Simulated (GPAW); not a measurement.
## propane-1,3-dithiol between two Ag chains: current against bias, fitted and tested on a withheld row

System: propane-1,3-dithiol between two Ag chains, 12 Ag, 2 S, 6 H and 3 C in the cell. Cell as run: a = 11.685, b = 11.880, c = 37.471 Å, angles 90.0, 90.0, 90.0°, 23 atoms. From the study “propane-1,3-dithiol between two Ag chains: converging a transmission”.

Method: GPAW LCAO, PAW setups; Landauer transmission from Green's functions with principal layers (ASE), zero bias; GPAW LCAO, PAW setups; Landauer transmission from Green's functions with principal layers (ASE), zero bias (GPAW 26.7.0). Settings shared by all rows: DZP basis, PBE, grid spacing 0.2 Å, smearing width 0.1 eV, energies (-3, 3, 0.075) eV, broadening 0.0001 eV, 1×1×2 SCF mesh, 11 k-points along the leads, period 10.64 Å, temperature 300 K. The geometry was built from estimated bond lengths and not relaxed, so the numbers describe this model structure. Semilocal functionals put molecular levels too near the Fermi level, so such conductances usually come out too high, and chain electrodes have a sharper density of states than real ones. The currents use the zero-bias T(E) throughout, which holds only while the bias is small against the distance to the nearest feature. Within about eight thermal energies of the Fermi level ln T(E) bends sharply from one computed energy to the next, or the lead's channel count changes, so the thermal averages, above all the thermopower, rest on an interpolation that may be rough.

Current through one cell, from the zero-bias transmission. not self-consistent under bias; the bias window is split evenly.

Computed values, one withheld:

```csv
bias (V),current (μA)
0.1,1.40
0.2,3.26
0.5,?
1,10.02
1.5,13.08
2,21.84
```

Fit the rows given and predict the current at bias = 0.5 V.

**Law.** With a transmission fixed at zero bias and a window split evenly, the current is odd in the bias: the first term is the conductance and the next ones follow the change of the transmission across the window. In symbols, I = c1 V + c3 V³ + c5 V⁵, with current in μA.

**Fit.** Least squares on 5 rows gives c1 = 13.6177, c3 = -4.2051 and c5 = 0.88341.

```csv
bias (V),computed,fit,computed − fit
0.1,1.40,1.358,0.042
0.2,3.26,2.690,0.570
1,10.02,10.296,-0.276
1.5,13.08,12.943,0.137
2,21.84,21.864,-0.024
```

In this fit the linear term is a conductance of 0.176 G₀ (G₀ = 77.48 μS).

**Prediction.** At bias = 0.5 V the law predicts 6.311 μA. The computed value is 8.91 μA, 2.599 above the prediction (41.2 % of it). The row lies between fitted rows, so this is an interpolation. The miss is 8.9 times the rms residual of the fit, 0.291.

So the prediction fails: the law follows the fitted rows but not this one.

Run time: 90 s on 2 threads of Arm Neoverse V2, shared host (GPAW, transmission, PBE, LCAO, Ag12H6C3S2, 23 atoms, k-mesh 1×1×2, basis dzp, transverse mesh 1×1).

[Logs are printed without paths, hosts, clocks, repeated set-up lines and the standing remarks that a program may print on its own settings, such as how far it seeks lower states.]

[Hosts, paths, dates, database ids (printed as entryN), source tags and the programs' standing remarks are cut or masked in the printed files.]
